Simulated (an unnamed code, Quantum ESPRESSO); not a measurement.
Computed results, one entry a study.

Evanescent states of MgF2, fluorite type, lattice constant set to 4.636 Å. Symmetry: Fm-3m, No. 225, cubic system. Conventional cell: a = 4.636 Å, b = 4.636 Å, c = 4.636 Å, α = 90.00°, β = 90.00°, γ = 90.00°. Mg has 8 F at 2.01 Å nearest. F has 4 Mg at 2.01 Å nearest. Farther neighbours and most contacts between anions are not listed. The calculation used plane-wave DFT, LDA, GBRV ultrasoft pseudopotentials (and 2 further levels or steps) in Quantum ESPRESSO 7.5 and the unnamed code, with cutoff 40 Ry, fixed occupations, nbnd 28, SCF threshold 1.00e-9 Ry, gbrv-lda-1.5 potentials, 8×8×6 k-mesh in one of its runs. The gap on the SCF mesh is 7.48 eV, the smallest κ at mid-gap among the four k points, at the zone centre is 0.483 Å⁻¹ and the peak of the smallest κ in the stop band at the zone centre is 0.483 Å⁻¹. The peak of the smallest κ in the stop band at (1/4, 0) is 0.554 Å⁻¹. The energy of the peak at the zone centre, over the highest filled level is 3.64 eV and the peak at the zone centre by the unnamed code is 0.485 Å⁻¹. With a gap of 7.48 eV on the mesh, the smallest κ at mid-gap among the four k points, at the zone centre is 0.483 Å⁻¹ (LDA, GBRV ultrasoft). For a barrier with the Fermi level at mid-gap the slowest state found, at the zone centre, loses a factor of ten in probability every 2.4 Å or so. The structure was built from a prototype and need not be the compound's stable phase. A semilocal gap is too small, often by a third to a half and by more in narrow-gap crystals, so real barriers decay faster.

```xyz
6
Lattice="3.2781 0.0000 0.0000 0.0000 3.2781 0.0000 0.0000 0.0000 4.6360" Properties=species:S:1:pos:R:3 pbc="T T T"
Mg    0.0000    0.0000    0.0000
F     1.6391    0.0000    1.1590
F     0.0000    1.6391    1.1590
Mg    1.6391    1.6391    2.3180
F     1.6391    0.0000    3.4770
F     0.0000    1.6391    3.4770
```

Measured cost of this study's runs, whether or not they are used above (LDA, MgF2, 6 atoms), on shared hosts:

| program | run | k-mesh | cutoff | hardware | runs | wall time |
| --- | --- | --- | --- | --- | --- | --- |
| unnamed code | SCF and transmission | 8×8×6 | 420 eV | 2 threads of Arm Neoverse V2 | 1 | 11 s |

Each time is that of one step. Some steps read the files of earlier runs, which need not all be listed here.

[Logs are printed without paths, hosts, clocks, repeated set-up lines and the standing remarks that a program may print on its own settings, such as how far it seeks lower states.]

[Hosts, paths, dates, database ids (printed as entryN), source tags and the programs' standing remarks are cut or masked in the printed files.]

[Maps of the electrostatic potential energy from the unnamed code leave out the sawtooth potential of an applied field or a dipole correction, so their vacuum need not be flat; planar profiles and work functions include it.]
